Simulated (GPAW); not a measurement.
# Screening of a field by Sc2CCl2 MXene monolayer, part 3 of 3

How does Sc2CCl2 MXene monolayer screen a perpendicular field?

GPAW 26.7.0; GPAW, PAW setups; layer in a repeated cell with vacuum, relaxation of atoms and in-plane cell (the session's first sound run).

So far, dipole along the normal (e·Å): step 2 (relaxing the atoms) 4.6e-4; step 3 (plane waves, PBE) -1.3e-4; step 4 (field on) -0.0776; step 5 (In a field) -0.0388.

## (6) In a field

Level of this step: GPAW, PAW setups; slab in vacuum (GPAW).

Input file run.py:

```python
import json
import numpy as np
from ase import Atoms
from gpaw import GPAW, PW
from gpaw.external import ConstantElectricField

slab = Atoms(
    ['Cl', 'Sc', 'C', 'Sc', 'Cl'],
    positions=[
        [-0.00000, 1.98702, 9.00000],
        [1.72081, 0.99351, 10.67011],
        [0.00000, 0.00000, 11.90014],
        [-0.00000, 1.98702, 13.13018],
        [1.72081, 0.99351, 14.80029]],
    cell=[[3.44162, -0.0, 0.0], [-1.72081, 2.98053, 0.0], [0.0, 0.0, 23.8003]],
    pbc=[True, True, False])

slab.calc = GPAW(mode=PW(500), xc='PBE', kpts={'size': (12, 12, 1), 'gamma': True},
                 occupations={'name': 'fermi-dirac', 'width': 0.05}, nbands='160%',
                 convergence={'density': 1e-05}, maxiter=200,
                 poissonsolver={'dipolelayer': 'xy'},
                 external=ConstantElectricField(-0.05, [0, 0, 1]),
                 symmetry={'tolerance': 1e-3}, txt='slab.txt')
result = {}
energy = slab.get_potential_energy()
fermi = slab.calc.get_fermi_level()
v = slab.calc.get_electrostatic_potential().mean((0, 1)) - fermi
n = slab.calc.get_pseudo_density().mean((0, 1))
L = slab.cell[2, 2]
z = np.arange(len(v)) * L / len(v)
low, high = slab.positions[:, 2].min(), slab.positions[:, 2].max()
below, above = np.interp([low - 6.8, high + 6.8], z, v)
slopes = [np.interp(x, z, np.gradient(v, z)) for x in (low - 6.8, high + 6.8)]
eps = np.array([[slab.calc.get_eigenvalues(k, s) for k in range(len(slab.calc.get_ibz_k_points()))]
                for s in range(slab.calc.get_number_of_spins())]) - fermi
top, bottom = eps[eps < 0].max(), eps[eps > 0].min()
dipole = slab.get_dipole_moment()[2]
print(f'energy {energy:.4f} eV, Fermi level {fermi:.4f} eV, dipole {dipole:.5f} e A')
print(f'potential 6.8 A off the faces, from the Fermi level: lower {below:.4f} eV, upper {above:.4f} eV')
print(f'slope of the potential there: lower {slopes[0]:.5f}, upper {slopes[1]:.5f} eV/A')
print(f'nearest levels on the mesh: {top:.4f} and {bottom:.4f} eV')
print('magnetic moment', round(slab.get_magnetic_moment(), 3))
result.update(energy=energy, fermi=fermi, dipole=dipole, below=below, above=above, slopes=slopes, edges=[top, bottom],
              z=z.tolist(), v=v.tolist(), n=n.tolist(), positions=slab.positions.tolist(),
              forces=slab.get_forces(apply_constraint=False).tolist(), moments=slab.get_magnetic_moments().tolist())
json.dump(result, open('result.json', 'w'))
```

Command:

```sh
$ OMP_NUM_THREADS=1 OPENBLAS_NUM_THREADS=1 python run.py
```

What it wrote:

```text
energy -29.9885 eV, Fermi level -1.4801 eV, dipole -0.01941 e A
potential 6.8 A off the faces, from the Fermi level: lower 5.3436 eV, upper 5.6860 eV
slope of the potential there: lower 0.00004, upper -0.00004 eV/A
nearest levels on the mesh: -0.4484 and 0.4443 eV
magnetic moment 0.0
```

Run time: 3.2 min. Hardware: 1 thread of AMD EPYC 9R14 (Zen 4), shared host; peak memory 0.64 GiB.

Electrostatic potential energy of an electron (without an applied field's), less the Fermi level, planar mean against z:

```
z (Å)  electrostatic potential energy of an electron (without an applied field's), less the Fermi level, planar mean (eV)
  0.0                                                                                                                5.51
  0.5                                                                                                                5.34
  1.0                                                                                                                5.34
  1.5                                                                                                                5.34
  2.0                                                                                                                5.34
  2.5                                                                                                                5.34
  3.0                                                                                                                5.34
  3.5                                                                                                                5.34
  4.0                                                                                                                5.34
  4.5                                                                                                                5.34
  5.0                                                                                                                5.34
  5.5                                                                                                                5.34
  6.0                                                                                                                5.34
  6.5                                                                                                                5.34
  7.0                                                                                                                5.30
  7.5                                                                                                                5.09
  8.0                                                                                                                3.90
  8.5                                                                                                               -2.45
  9.0                                                                                                               -15.3
  9.5                                                                                                               -5.02
 10.0                                                                                                               -4.11
 10.5                                                                                                               -11.8
 11.0                                                                                                               -9.03
 11.5                                                                                                               -4.28
 12.0                                                                                                               -7.56
 12.5                                                                                                               -4.63
 13.0                                                                                                               -11.9
 13.5                                                                                                               -8.59
 14.0                                                                                                               -2.64
 14.5                                                                                                               -9.48
 15.0                                                                                                               -11.4
 15.5                                                                                                                1.59
 16.0                                                                                                                4.95
 16.5                                                                                                                5.55
 17.0                                                                                                                5.66
 17.5                                                                                                                5.68
 18.0                                                                                                                5.69
 18.5                                                                                                                5.69
 19.0                                                                                                                5.69
 19.5                                                                                                                5.69
 20.0                                                                                                                5.69
 20.5                                                                                                                5.69
 21.0                                                                                                                5.69
 21.5                                                                                                                5.69
 22.0                                                                                                                5.69
 22.5                                                                                                                5.69
 23.0                                                                                                                5.69
 23.5                                                                                                                5.65
```

## (7) In a field

Changes to run.py since step 6:

```diff
@@ -21,3 +21,3 @@
                  poissonsolver={'dipolelayer': 'xy'},
-                 external=ConstantElectricField(-0.05, [0, 0, 1]),
+                 external=ConstantElectricField(0.05, [0, 0, 1]),
                  symmetry={'tolerance': 1e-3}, txt='slab.txt')
```

What it wrote:

```text
energy -29.9885 eV, Fermi level -1.4801 eV, dipole 0.01942 e A
potential 6.8 A off the faces, from the Fermi level: lower 5.6860 eV, upper 5.3436 eV
slope of the potential there: lower 0.00004, upper -0.00004 eV/A
nearest levels on the mesh: -0.4484 and 0.4443 eV
magnetic moment 0.0
```

Elapsed: 3.2 min, on 1 thread; peak memory 0.64 GiB.

## (8) In a field

Changes to run.py since step 7:

```diff
@@ -21,3 +21,3 @@
                  poissonsolver={'dipolelayer': 'xy'},
-                 external=ConstantElectricField(0.05, [0, 0, 1]),
+                 external=ConstantElectricField(0.1, [0, 0, 1]),
                  symmetry={'tolerance': 1e-3}, txt='slab.txt')
```

What it wrote:

```text
energy -29.9900 eV, Fermi level -1.4803 eV, dipole 0.03882 e A
potential 6.8 A off the faces, from the Fermi level: lower 5.8575 eV, upper 5.1727 eV
slope of the potential there: lower 0.00005, upper -0.00004 eV/A
nearest levels on the mesh: -0.4483 and 0.4443 eV
magnetic moment 0.0
```

It took 3.3 min on 1 thread; peak memory 0.64 GiB.

The dipole is now 0.0388 e Å, against -1.3e-4 in the run without a field.

## (9) Field on

Changes to run.py since step 8:

```diff
@@ -21,3 +21,3 @@
                  poissonsolver={'dipolelayer': 'xy'},
-                 external=ConstantElectricField(0.1, [0, 0, 1]),
+                 external=ConstantElectricField(0.2, [0, 0, 1]),
                  symmetry={'tolerance': 1e-3}, txt='slab.txt')
```

What it wrote:

```text
energy -29.9958 eV, Fermi level -1.4810 eV, dipole 0.07765 e A
potential 6.8 A off the faces, from the Fermi level: lower 6.2010 eV, upper 4.8313 eV
slope of the potential there: lower 0.00005, upper -0.00004 eV/A
nearest levels on the mesh: -0.4483 and 0.4443 eV
magnetic moment 0.0
```

Elapsed: 3.2 min, on 1 thread; peak memory 0.64 GiB.

The electrostatic potential energy of an electron (without an applied field's), less the Fermi level, planar mean oscillates, so the rows of the table below give means over windows of 1 Å about each position, cut where the curve ends. Its maxima inside the range that stand out by 2 % of the span (Å: eV): 4.2: 6.20, 9.8: -2.36, 11.4: -3.96, 12.4: -4.15, 14.0: -3.10. Its minima: 9.0: -14.8, 10.7: -12.6, 11.9: -8.13, 13.1: -13.0, 14.8: -15.8.

Table of electrostatic potential energy of an electron (without an applied field's), less the Fermi level, planar mean by z; means over each step:

```
z (Å)  electrostatic potential energy of an electron (without an applied field's), less the Fermi level, planar mean (eV)
    0                                                                                                                5.94
    1                                                                                                                6.20
    2                                                                                                                6.20
    3                                                                                                                6.20
    4                                                                                                                6.20
    5                                                                                                                6.20
    6                                                                                                                6.20
    7                                                                                                                6.12
    8                                                                                                                3.86
    9                                                                                                               -9.62
   10                                                                                                               -5.26
   11                                                                                                               -8.49
   12                                                                                                               -5.88
   13                                                                                                               -10.1
   14                                                                                                               -5.33
   15                                                                                                               -9.31
   16                                                                                                                3.70
   17                                                                                                                4.80
   18                                                                                                                4.83
   19                                                                                                                4.83
   20                                                                                                                4.83
   21                                                                                                                4.83
   22                                                                                                                4.83
   23                                                                                                                4.84
```

The dipole is now 0.0776 e Å, against -1.3e-4 in the run without a field.

## (10) Field on

Changes to run.py since step 9:

```diff
@@ -21,3 +21,3 @@
                  poissonsolver={'dipolelayer': 'xy'},
-                 external=ConstantElectricField(0.2, [0, 0, 1]),
+                 external=ConstantElectricField(0.3, [0, 0, 1]),
                  symmetry={'tolerance': 1e-3}, txt='slab.txt')
```

What it wrote:

```text
energy -30.0055 eV, Fermi level -1.4820 eV, dipole 0.11649 e A
potential 6.8 A off the faces, from the Fermi level: lower 6.5452 eV, upper 4.4904 eV
slope of the potential there: lower 0.00005, upper -0.00003 eV/A
nearest levels on the mesh: -0.4482 and 0.4442 eV
magnetic moment 0.0
```

It took 3.3 min on 1 thread; peak memory 0.64 GiB.

The electrostatic potential energy of an electron (without an applied field's), less the Fermi level, planar mean oscillates, so the rows of the table below give means over windows of 1 Å about each position, cut where the curve ends. Its maxima inside the range that stand out by 2 % of the span (Å: eV): 4.2: 6.55, 9.8: -2.18, 11.4: -3.91, 12.4: -4.19, 14.0: -3.28. Its minima: 9.0: -14.6, 10.7: -12.4, 11.9: -8.13, 13.1: -13.1, 14.8: -16.1.

The electrostatic potential energy of an electron (without an applied field's), less the Fermi level, planar mean by z; means over each step:

z (Å), electrostatic potential energy of an electron (without an applied field's), less the Fermi level, planar mean (eV) and a bar from the least value:
```
        0        6.2 #############################
        1        6.5 ##############################
        2        6.5 ##############################
        3        6.5 ##############################
        4        6.5 ##############################
        5        6.5 ##############################
        6        6.5 ##############################
        7        6.5 ##############################
        8        4.2 ##########################
        9       -9.4 #
       10       -5.1 #########
       11       -8.4 ###
       12       -5.9 ########
       13      -10.2 
       14       -5.5 ########
       15       -9.6 #
       16        3.4 ########################
       17        4.5 ##########################
       18        4.5 ##########################
       19        4.5 ##########################
       20        4.5 ##########################
       21        4.5 ##########################
       22        4.5 ##########################
       23        4.5 ##########################
```

The dipole is now 0.116 e Å, against -1.3e-4 in the run without a field.

## (11) The series

The members are put on one axis.

This step: induced dipole against applied field (GPAW 26.7.0).

Table of dipole along the normal by field:

```
field (V/Å)  dipole along the normal (e·Å)
     -0.200                        -0.0776
     -0.100                        -0.0388
     -0.050                        -0.0194
      0.000                        -1.3e-4
      0.050                         0.0194
      0.100                         0.0388
      0.200                         0.0776
      0.300                          0.116
```

## (12) Outcome

```json
{
  "work function, both faces (Fermi level placed in the gap by the smearing)": "5.52 eV",
  "ionisation energy from the upper face (highest filled level on the mesh)": "5.96 eV",
  "electron affinity from the upper face (lowest empty Kohn-Sham level on the mesh)": "5.07 eV",
  "dipole along the normal": "-1.3e-4 e Å",
  "induced dipole per field": "0.388 e Å per V/Å",
  "out-of-plane polarisability per area, α/(ε0 A)": "6.85 Å"
}
```

In words: The field induces 0.388 e Å per V/Å, a polarisable thickness α/(ε0 A) of 6.85 Å beside 5.80 Å between the outermost nuclei. A perfect conductor would give the distance between its two image planes; a dielectric of thickness t gives t(1 - 1/ε). The levels nearest the Fermi level on the mesh lie 0.893 eV apart, so the slab is gapped there: the smearing puts the Fermi level inside the gap, and from either face the ionisation energy is the work function plus 0.45 eV. Both are Kohn-Sham levels on the mesh, and semilocal gaps are too small, so the affinity tends to come out too large and the ionisation energy too small. The induced dipole is linear in the field over this range. The starting lattice was a guess from atomic radii; the relaxation moved it by 7 %. The layer's cell and atoms come from the relaxation; spin-orbit coupling and temperature are left out.

[Logs are printed without paths, hosts, clocks, repeated set-up lines and the standing remarks that a program may print on its own settings, such as how far it seeks lower states.]

[Hosts, paths, dates, database ids (printed as entryN), source tags and the programs' standing remarks are cut or masked in the printed files.]
